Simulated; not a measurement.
## Scatterers in a linear C chain

Aim: how strongly do single defects scatter electrons in this chain?

Calculated with an electronic-structure code; DFT RPBE, plane waves, PAW; relaxation of a chain's period, in the first sound run; inputs show where later runs differ.

This is a report of a sequence of runs, with most program output left out.

**1. Starting point**

The cell holds 1 atom: 1 C. Its edges and angles: a = 7.500 Å, b = 7.500 Å, c = 1.414 Å, α = 90.0°, β = 90.0°, γ = 90.0°. Vacuum lies along a and b. The structure's axis is c.

**2. Relaxing the period**

Band widths follow the bond lengths, so the chain is relaxed first. The atoms and the third cell vector are free; the box across stays fixed as vacuum. Moments are seeded so that a magnetic state can form if it lies lower. A Fermi-Dirac smearing is set since the result may be a metal. The pressure printed is a third of the stress's trace over the whole box, vacuum included; only the stress along the axis is relaxed.

Input file input.yaml:

```yaml
crystal:
  lattice:
    - [7.5, 0.0, 0.0]
    - [0.0, 7.5, 0.0]
    - [0.0, 0.0, 1.4136]
  atoms:
    - { symbol: C, position: [0.5, 0.5, 0.0], spin: 0.3 }
magnetization:
  spin_polarized: true
kpoints:
  mp_grid: { grid: [1, 1, 57] }
scf:
  occupations: { method: fermi_dirac, width: 0.05 }
hamiltonian:
  xc: rpbe
relax:
  cell: { fix: [a, b, alpha, beta, gamma] }
  max_steps: 60
```

On the command line:

```bash
dft run input.yaml --threads 4 --pin off --max-ram 8192MiB --backend cpu --events-out ev --progress --plain --runs-dir out
```

Run time: 5.2 s. Hardware: 4 threads of Arm Neoverse V1, shared host; peak memory 0.31 GiB.

Relaxation path:

```csv
step,energy less that of the first step (eV),largest force component (eV/Å),pressure (GPa),volume (Å³)
1,0.0000,0.0000,-6.38,79.52
2,-0.3680,0.0000,-3.50,75.64
3,-0.4773,0.0000,0.84,71.76
4,-0.4818,0.0000,0.01,72.39
5*,-0.4807,0.0000,-0.01,72.39
6,-0.4807,0.0000,0.01,72.38
7*,-0.4807,0.0000,0.01,72.38
```

Relaxation steps marked * repeat the geometry before them on a plane-wave basis chosen anew for their cell, so energy and pressure can jump there.

```
cell as run  before  after  change
      c (Å)   1.414  1.287  -9.0 %
```

The relaxed structure:

```cif
data_structure
_symmetry_space_group_name_H-M 'P 1'
_symmetry_Int_Tables_number 1
_cell_length_a 7.5000
_cell_length_b 7.5000
_cell_length_c 1.2867
_cell_angle_alpha 90.000
_cell_angle_beta 90.000
_cell_angle_gamma 90.000
_cell_volume 72.38
loop_
_atom_site_label
_atom_site_type_symbol
_atom_site_fract_x
_atom_site_fract_y
_atom_site_fract_z
_atom_site_occupancy
C1 C 0.50000 0.50000 0.00000 1
```

This step gave:

| Property | Result |
| --- | --- |
| energy at zero smearing | -251.3589 eV |
| cell length along the wire | 1.287 Å |

The cell's length comes to 1.287 Å with no moment.

**3. Bands of the perfect wire**

This step: DFT RPBE, plane waves, PAW; channels and complex bands of a perfect chain.

At the relaxed period the Bloch states of the perfect chain are found at each energy: those that move forward count the open channels, and those that decay describe how a disturbance dies away inside the wire itself. An energy step of 0.035 eV is under the 0.039 eV that the program asks for its thermal average at 300 K.

input.yaml, the sections that differ from step 2:

```yaml
crystal:
  lattice:
    - [7.5, 0.0, 0.0]
    - [0.0, 7.5, 0.0]
    - [0.0, 0.0, 1.2867277183]
  atoms:
    - { symbol: C, position: [0.5, 0.5, 0.0] }
kpoints:
  mp_grid: { grid: [1, 1, 63] }
output:
  transmission:
    e_range: [-2, 2]
    de: 0.035
    kmesh: [1, 1]
    reduced_basis: true
    leads: [[0, 0]]
# scf, hamiltonian: as in step 2
# magnetization: removed
# relax: removed
```

Wall time 4 s (4 threads); peak memory 0.33 GiB.

Numbers from this step:

```
energy at zero smearing                                  : -251.3595 eV
channels at the energy nearest the Fermi level, one spin : 2
conductance of the lead as this run defines it           : 2.000 G₀
band gap                                                 : 0 eV
```

The open channels of the lead, one spin stays at 2 for energy from -2 to 1.99 eV.

The slowest values at each energy, most degenerate partners merged, listed up to 1.5 1/Å. Table of Im kz of the slowest decaying states by energy, zero at the Fermi level:

```
energy (eV)  decay 1 (Å⁻¹)  decay 2 (Å⁻¹)  decay 3 (Å⁻¹)  decay 4 (Å⁻¹)
     -2.000          0.842           1.25           1.45           1.50
     -1.790          0.844           1.23           1.43           1.48
     -1.615          0.844           1.21           1.42           1.46
     -1.405          0.845           1.19           1.40           1.44
     -1.195          0.845           1.16           1.38           1.42
     -0.985          0.845           1.14           1.36           1.40
     -0.810          0.844           1.12           1.34           1.39
     -0.600          0.843           1.09           1.32           1.37
     -0.390          0.841           1.06           1.30           1.35
     -0.215          0.840           1.04           1.28           1.33
     -0.005          0.837           1.01           1.26           1.31
      0.205          0.834          0.986           1.24           1.29
      0.415          0.831          0.957           1.21           1.27
      0.590          0.828          0.932           1.19           1.25
      0.800          0.823          0.901           1.17           1.23
      1.010          0.819          0.869           1.15           1.20
      1.185          0.815          0.841           1.13           1.18
      1.395          0.807          0.809           1.10           1.16
      1.605          0.771          0.803           1.08           1.14
      1.815          0.733          0.797           1.05           1.11
```

By hand: the program gives 2.7549 × 10^14 S/m² over the cell's cross-section of 56.25 Å² = 5.625 × 10^-19 m², so one cell conducts 1.550 × 10^-4 S. Divided by G0 = 2e²/h = 7.748 × 10^-5 S this is 2.00 G0, a resistance of 6.45 kΩ.

At the computed energy nearest the Fermi level there are 2 channels a spin, and the thermal average gives 2.00 G₀.

**4. Relaxation of the scattering region, 18 atoms, spin none, defect HH set into the chain**

This step: DFT RPBE, plane waves, PAW; relaxation of a junction in a chain, ends held.

System of this step: linear C chain, HH set into the chain. The cell holds 18 atoms: 16 C and 2 H. Cell: a = 7.500 Å, b = 7.500 Å, c = 22.057 Å, α = 90.0°, β = 90.0°, γ = 90.0°. Regions: held atoms, 7 atoms (7 C); free atoms, 11 atoms (9 C and 2 H). Vacuum lies along a and b. The structure's axis is c.

11 atoms at the defect are free to relax, while 7 stay where the perfect chain has them, so that the ends still repeat as a lead.

Input file input.yaml:

```yaml
crystal:
  lattice:
    - [7.5, 0.0, 0.0]
    - [0.0, 7.5, 0.0]
    - [0.0, 0.0, 22.0570434934]
  atoms:
    - { symbol: C, position: [0.5, 0.5, 0.0] }
    - { symbol: C, position: [0.5, 0.5, 0.058336364] }
    - { symbol: C, position: [0.5, 0.5, 0.116672728] }
    - { symbol: C, position: [0.5, 0.5, 0.175009092] }
    - { symbol: C, position: [0.5, 0.5, 0.233345456] }
    - { symbol: C, position: [0.5, 0.5, 0.29168182] }
    - { symbol: C, position: [0.5, 0.5, 0.350018184] }
    - { symbol: C, position: [0.5, 0.5, 0.408354548] }
    - { symbol: C, position: [0.5, 0.5, 0.466690912] }
    - { symbol: C, position: [0.5, 0.5, 0.591645452] }
    - { symbol: C, position: [0.5, 0.5, 0.649981816] }
    - { symbol: C, position: [0.5, 0.5, 0.70831818] }
    - { symbol: C, position: [0.5, 0.5, 0.766654544] }
    - { symbol: C, position: [0.5, 0.5, 0.824990908] }
    - { symbol: C, position: [0.5, 0.5, 0.883327272] }
    - { symbol: C, position: [0.5, 0.5, 0.941663636] }
    - { symbol: H, position: [0.5, 0.5, 0.512775964] }
    - { symbol: H, position: [0.5, 0.5, 0.551312407] }
kpoints:
  mp_grid: { grid: [1, 1, 3] }
scf:
  occupations: { method: fermi_dirac, width: 0.05 }
hamiltonian:
  xc: rpbe
relax:
  constraints: [{ sites: [0, 1, 2, 3, 13, 14, 15] }]
  f_tol: 0.03
  max_steps: 40
```

Wall time 17 s (4 threads); peak memory 1 GiB.

Relaxation path:

```
step  energy less that of the first step (eV)  largest force component (eV/Å)
   1                                   0.0000                         16.9507
   2                                  -2.0185                          1.8496
   3                                  -2.0570                          1.7575
   4                                  -2.0999                          0.3707
   5                                  -2.1008                          0.0439
   6                                  -2.1008                          0.0076
```

Forces are held to the 8 operations that the run works with; a distortion that breaks them can't arise in this run.

The atoms that moved most (Å):

```csv
atom,dx,dy,dz,length
C9,0.000,0.000,-0.206,0.206
H17,0.000,0.000,-0.206,0.206
C10,0.000,0.000,0.150,0.150
C7,0.000,0.000,-0.133,0.133
C8,0.000,0.000,-0.121,0.121
C12,0.000,0.000,0.075,0.075
C11,0.000,0.000,0.065,0.065
C6,0.000,0.000,-0.064,0.064
```

The largest force component on a free atom ends at 0.008 eV/Å, under the limit of 0.03. The first H ends nearest to C at 1.02 Å.

**5. Transmission, 18 atoms, spin none, defect HH set into the chain**

This step: DFT RPBE, plane waves, PAW; transmission of a junction in a chain.

The cell is now read as a scatterer between two semi-infinite leads, named by two sites one period apart. The scattering states in its self-consistent potential are matched to the leads' states at each energy. One point across is taken, as for a wire in vacuum.

Input file input.yaml:

```yaml
crystal:
  lattice:
    - [7.5, 0.0, 0.0]
    - [0.0, 7.5, 0.0]
    - [0.0, 0.0, 22.0570434934]
  atoms:
    - { symbol: C, position: [0.5, 0.5, 0.0] }
    - { symbol: C, position: [0.5, 0.5, 0.058336364] }
    - { symbol: C, position: [0.5, 0.5, 0.116672728] }
    - { symbol: C, position: [0.5, 0.5, 0.175009092] }
    - { symbol: C, position: [0.5, 0.5, 0.2306014756] }
    - { symbol: C, position: [0.5, 0.5, 0.2887771001] }
    - { symbol: C, position: [0.5, 0.5, 0.3440014754] }
    - { symbol: C, position: [0.5, 0.5, 0.4028740353] }
    - { symbol: C, position: [0.5, 0.5, 0.4573356246] }
    - { symbol: C, position: [0.5, 0.5, 0.5984360728] }
    - { symbol: C, position: [0.5, 0.5, 0.6529373757] }
    - { symbol: C, position: [0.5, 0.5, 0.7117266239] }
    - { symbol: C, position: [0.5, 0.5, 0.7670830037] }
    - { symbol: C, position: [0.5, 0.5, 0.824990908] }
    - { symbol: C, position: [0.5, 0.5, 0.883327272] }
    - { symbol: C, position: [0.5, 0.5, 0.941663636] }
    - { symbol: H, position: [0.5, 0.5, 0.5034501959] }
    - { symbol: H, position: [0.5, 0.5, 0.5523246228] }
kpoints:
  mp_grid: { grid: [1, 1, 6] }
scf:
  occupations: { method: fermi_dirac, width: 0.05 }
hamiltonian:
  xc: rpbe
output:
  transmission:
    e_range: [-2, 2]
    de: 0.035
    kmesh: [1, 1]
    reduced_basis: true
    leads: [[15, 0]]
  dos: { projected: true, e_range: [-4, 3] }
  write_potential: true
  write_density: true
  volumetric_format: npy
  elf: true
```

Run time: 24 s. Hardware: 4 threads; peak memory 1.4 GiB; 76 s of CPU time.

This step gave:

| Quantity | Value |
| --- | --- |
| transmission at the energy nearest the Fermi level, one spin | 0.02667 |
| step of the lead's Hamiltonian | 5.8 meV |
| conductance of the junction | 0.02673 G₀ |

Table of transmission, one spin by energy, zero at the Fermi level:

```
energy (eV)  transmission, one spin
     -2.000                  0.0264
     -1.895                  0.0255
     -1.790                  0.0247
     -1.685                  0.0239
     -1.615                  0.0234
     -1.510                  0.0228
     -1.405                  0.0223
     -1.300                  0.0220
     -1.195                  0.0218
     -1.090                  0.0217
     -0.985                  0.0218
     -0.915                  0.0219
     -0.810                  0.0221
     -0.705                  0.0224
     -0.600                  0.0228
     -0.495                  0.0233
     -0.390                  0.0239
     -0.285                  0.0245
     -0.215                  0.0250
     -0.110                  0.0258
     -0.005                  0.0267
      0.100                  0.0277
      0.205                  0.0288
      0.310                  0.0301
      0.415                  0.0316
      0.485                  0.0327
      0.590                  0.0345
      0.695                  0.0366
      0.800                  0.0390
      0.905                  0.0418
      1.010                  0.0449
      1.115                  0.0485
      1.185                  0.0512
      1.290                  0.0558
      1.395                  0.0610
      1.500                  0.0669
      1.605                  0.0737
      1.710                  0.0813
      1.815                  0.0898
      1.885                  0.0961
```

The open channels of the lead, one spin stays at 2 for energy from -2 to 1.99 eV.

Projected DOS an atom over height of the atomic layer and energy from the Fermi level.  broadened by a Gaussian of 0.15 eV, since few k-points sample the long cell.

Values in states/eV, 12 rows by 16 columns, each cell a mean:
```
0.01 0.01 0.01 0.01 0.01 0.01 0.00 0.01 0.00 0.00 0.01 0.01 0.01 0.01 0.01 0.01
0.43 0.41 0.48 0.39 0.34 0.45 0.16 0.52 0.00 0.15 0.45 0.34 0.38 0.52 0.35 0.52
0.12 0.12 0.14 0.11 0.10 0.13 0.05 0.15 0.00 0.04 0.13 0.10 0.11 0.15 0.10 0.15
0.01 0.01 0.01 0.01 0.00 0.01 0.00 0.01 0.00 0.00 0.01 0.00 0.01 0.01 0.01 0.01
0.42 0.41 0.47 0.38 0.33 0.44 0.16 0.50 0.00 0.14 0.44 0.33 0.36 0.51 0.35 0.50
0.14 0.14 0.16 0.13 0.11 0.15 0.05 0.17 0.00 0.05 0.15 0.11 0.12 0.17 0.12 0.17
0.11 0.10 0.07 0.10 0.08 0.11 0.06 0.16 0.00 0.03 0.11 0.06 0.10 0.05 0.13 0.04
0.52 0.46 0.32 0.48 0.41 0.54 0.31 0.76 0.00 0.15 0.51 0.28 0.47 0.22 0.65 0.19
0.06 0.10 0.15 0.06 0.14 0.08 0.11 0.19 0.00 0.04 0.18 0.09 0.12 0.11 0.06 0.18
0.19 0.35 0.56 0.19 0.51 0.27 0.42 0.68 0.00 0.16 0.66 0.32 0.43 0.43 0.19 0.72
0.35 0.32 0.08 0.24 0.23 0.06 0.29 0.29 0.00 0.08 0.39 0.27 0.10 0.36 0.27 0.05
0.49 0.44 0.10 0.33 0.31 0.08 0.39 0.39 0.00 0.11 0.52 0.37 0.13 0.49 0.37 0.04
```
Columns: height of the atomic layer (Å) from 0 to 20.8 (not evenly spaced); rows upwards: energy from the Fermi level (eV) from -3.98 to 1.47.

Electrostatic potential energy in the ca plane at fractional y = 0.500, with atoms of C and H within 0.2 Å of it. With pseudopotentials it is smooth inside the atoms' cores, unlike the true potential.

Ten even steps from '0' (-69 eV) to '9' (1 eV), each cell a mean:
```
99999999999999999999999999999999999999999999
99999999999999999999999999999999999999999999
99999999999999999999999999999999999999999999
99999999999999999999999999999999999999999999
99999999999999999999999999999999999999999999
99999999999999999999999999999999999999999999
99999999999999999999999999999999999999999999
89988988998898899889889999999889889888988988
36634743663464366356437788886356446535644653
02200300220030032002003247232013003201300310
04411521440241144124115568563124115302411530
68877877886787788678778999998678778767877876
99999999999999999999999999999999999999999999
99999999999999999999999999999999999999999999
99999999999999999999999999999999999999999999
99999999999999999999999999999999999999999999
99999999999999999999999999999999999999999999
99999999999999999999999999999999999999999999
99999999999999999999999999999999999999999999
99999999999999999999999999999999999999999999
```
Columns run along c (16.0 Å, from fractional 0.12 to 0.84 of the cell; values clipped at the 3rd and 97th percentile), rows up along a (7.5 Å). Atoms in or near the plane, at fractional coordinates: C at (0.18, 0.50), C at (0.23, 0.50), C at (0.29, 0.50), C at (0.34, 0.50), C at (0.40, 0.50), C at (0.46, 0.50), C at (0.60, 0.50), C at (0.65, 0.50), C at (0.71, 0.50), C at (0.77, 0.50), C at (0.82, 0.50), H at (0.50, 0.50), H at (0.55, 0.50).

Valence density in the ca plane at fractional y = 0.500, with atoms of C and H within 0.2 Å of it. It is the smooth field of the valence electrons, not physical close to the nuclei.

Values in e/Å³, 11 rows by 16 columns, each cell a mean:
```
0.0 0.0 0.0 0.0 0.0 0.0 0.0 0.0 0.0 0.0 0.0 0.0 0.0 0.0 0.0 0.0
0.0 0.0 0.0 0.0 0.0 0.0 0.0 0.0 0.0 0.0 0.0 0.0 0.0 0.0 0.0 0.0
0.0 0.0 0.0 0.0 0.0 0.0 0.0 0.0 0.0 0.0 0.0 0.0 0.0 0.0 0.0 0.0
0.1 0.1 0.1 0.1 0.1 0.1 0.1 0.1 0.0 0.0 0.1 0.1 0.1 0.1 0.1 0.1
1.0 1.1 1.1 1.0 1.1 1.0 1.1 1.1 0.6 0.3 0.9 1.2 1.0 1.1 1.1 1.0
2.0 2.0 2.0 2.0 2.2 2.0 2.0 2.1 1.6 1.0 1.8 2.2 2.0 2.1 2.0 2.0
0.6 0.6 0.6 0.6 0.7 0.6 0.6 0.6 0.3 0.2 0.5 0.7 0.6 0.6 0.6 0.6
0.1 0.1 0.1 0.0 0.1 0.0 0.1 0.1 0.0 0.0 0.0 0.1 0.0 0.1 0.1 0.1
0.0 0.0 0.0 0.0 0.0 0.0 0.0 0.0 0.0 0.0 0.0 0.0 0.0 0.0 0.0 0.0
0.0 0.0 0.0 0.0 0.0 0.0 0.0 0.0 0.0 0.0 0.0 0.0 0.0 0.0 0.0 0.0
0.0 0.0 0.0 0.0 0.0 0.0 0.0 0.0 0.0 0.0 0.0 0.0 0.0 0.0 0.0 0.0
```
Columns run along c (16.0 Å, from fractional 0.12 to 0.84 of the cell), rows up along a (7.5 Å). Atoms in or near the plane, at fractional coordinates: C at (0.18, 0.50), C at (0.23, 0.50), C at (0.29, 0.50), C at (0.34, 0.50), C at (0.40, 0.50), C at (0.46, 0.50), C at (0.60, 0.50), C at (0.65, 0.50), C at (0.71, 0.50), C at (0.77, 0.50), C at (0.82, 0.50), H at (0.50, 0.50), H at (0.55, 0.50).

ELF in the ca plane at fractional y = 0.500, with atoms of C and H within 0.2 Å of it. It is the smooth field of the valence electrons, not physical close to the nuclei.

Ten even steps from '0' (0.00 × 1e-1) to '9' (9.90 × 1e-1), each cell a mean:
```
00000000000000000000000000000000000000000000
00000000000000000000000000000000000000000000
00000000000000000000000000000000000000000000
00000000000000000000000000000000000000000000
00000000000010000011110000001111000000000000
11112221111222111123332000012333211122221112
44445554334555433456654200134566533345544344
66667776666777666678766621466678766667766666
58856865775786587578658963897578658757855875
17713831771483187148329985997148228615822860
37735853772584387258439974997368448726834862
67767876776787677678767841687678767767866776
55556665555666544567665410245677654556665555
32223332222343222245543100023454321233432223
10001111000111000012221000001222100011110001
00000000000000000001110000000110000000000000
00000000000000000000000000000000000000000000
00000000000000000000000000000000000000000000
00000000000000000000000000000000000000000000
00000000000000000000000000000000000000000000
```
Columns run along c (16.0 Å, from fractional 0.12 to 0.84 of the cell), rows up along a (7.5 Å). Atoms in or near the plane, at fractional coordinates: C at (0.18, 0.50), C at (0.23, 0.50), C at (0.29, 0.50), C at (0.34, 0.50), C at (0.40, 0.50), C at (0.46, 0.50), C at (0.60, 0.50), C at (0.65, 0.50), C at (0.71, 0.50), C at (0.77, 0.50), C at (0.82, 0.50), H at (0.50, 0.50), H at (0.55, 0.50).

By hand: the program gives 3.6816 × 10^12 S/m² over the cell's cross-section of 56.25 Å² = 5.625 × 10^-19 m², so one cell conducts 2.071 × 10^-6 S. Divided by G0 = 2e²/h = 7.748 × 10^-5 S this is 0.0267 G0, a resistance of 483 kΩ.

The conductance is 0.0267 G₀, with 2 channels a spin open in the lead. The lead's Hamiltonian steps by 5.8 meV, which the program lets pass, though it counts in the error estimate.

(Continued in part 2 of 3.)

[Logs are printed without paths, hosts, clocks, repeated set-up lines and the standing remarks that a program may print on its own settings, such as how far it seeks lower states.]

[Hosts, paths, dates, database ids (printed as entryN), source tags and the programs' standing remarks are cut or masked in the printed files.]
